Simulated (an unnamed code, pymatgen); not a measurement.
# What cell gives these lines?

The list is the powder pattern of one crystalline phase, taken with neutrons of λ = 1 Å. Its formula is TaZnNi6. Its calculated density is 10.92 g/cm³.

The pattern is calculated, not measured: kinematic powder neutron diffraction, constant wavelength, bound coherent scattering lengths of natural elements, Lorentz factor 1/(sin² θ cos θ), nuclear scattering alone (pymatgen; no thermal factor). Listed are lines of intensity 1 or more between 2° and 45°.

| 2θ (°) | I |
| --- | --- |
| 15.977 | 1.7 |
| 22.943 | 1.7 |
| 28.083 | 100.0 |
| 32.276 | 38.5 |
| 33.062 | 18.3 |
| 39.971 | 1.2 |

Find the lattice, the cell and the symmetry.

The lines index on tetragonal axes, where 1/d² = (h² + k²)/a² + l²/c². Least squares over the listed lines gives 1/a² = 0.077258 and 1/c² = 0.020240 Å⁻².

```
2θ (°)  1/d² obs  hkl  1/d² calc
15.977   0.07726  100    0.07726
22.943   0.15821  102    0.15822
28.083   0.23547  112    0.23547
32.276   0.30903  200    0.30903
33.062   0.32384  004    0.32384
39.971   0.46726  212    0.46725
```

Cell: a = 3.5977 Å, c = 7.0291 Å; volume 91.0 Å³.

A caution: the listed lines alone also index on a primitive cell 2 times smaller. The lines that need the cell above are too weak to be listed or lie outside the range, so it follows only from the chemistry or from better data.

In the true cell: In the true structure no condition holds for general hkl: the lattice is primitive. The space group sets no further condition on zones or rows. Absences alone leave P4, P-4, P4/m, P422, P4mm, P-42m, P-4m2 and P4/mmm; intensities must choose among them. The listed lines don't settle it: they also obey conditions that the true group lacks (for one, 0kl: l=2n; hhl: l=2n), since the lines that break them are weak, overlapped or out of range. Groups such as P4cc, P4/mcc, P4_2cm, P-4c2, P4_2/mcm, P4_2mc, P-42c and P4_2/mmc, each with conditions of its own, can't be excluded from this list.

Z = ρV/(1.6605 M) = 10.92 × 91.0/(1.6605 × 598.52) = 1.00, so Z = 1.

The structure behind the pattern is TaZnNi6 in P4/mmm (no. 123):

```
site  atom    x    y       z
  1b    Ta    0    0     1/2
  1a    Zn    0    0       0
  4i    Ni    0  1/2  0.7544
  1d    Ni  1/2  1/2     1/2
  1c    Ni  1/2  1/2       0
```

A made-up structure: cell and coordinates come from a PBEsol relaxation of a made-up starting structure.

Measured cost of the runs behind these results (TaZnNi6), all on 4 threads of AMD EPYC 9B14 (Zen 4), shared host:

| program | run | level | atoms | k-mesh | cutoff | wall time |
| --- | --- | --- | --- | --- | --- | --- |
| pymatgen | neutron powder pattern | – | – | – | – | 1.4 s |
| unnamed code | cell relaxation | PBEsol, spin-polarised | 8 | 7×7×4 | 420 eV | 44 s |

[Logs are printed without paths, hosts, clocks, repeated set-up lines and the standing remarks that a program may print on its own settings, such as how far it seeks lower states.]

[A formula made up here can match a known compound.]
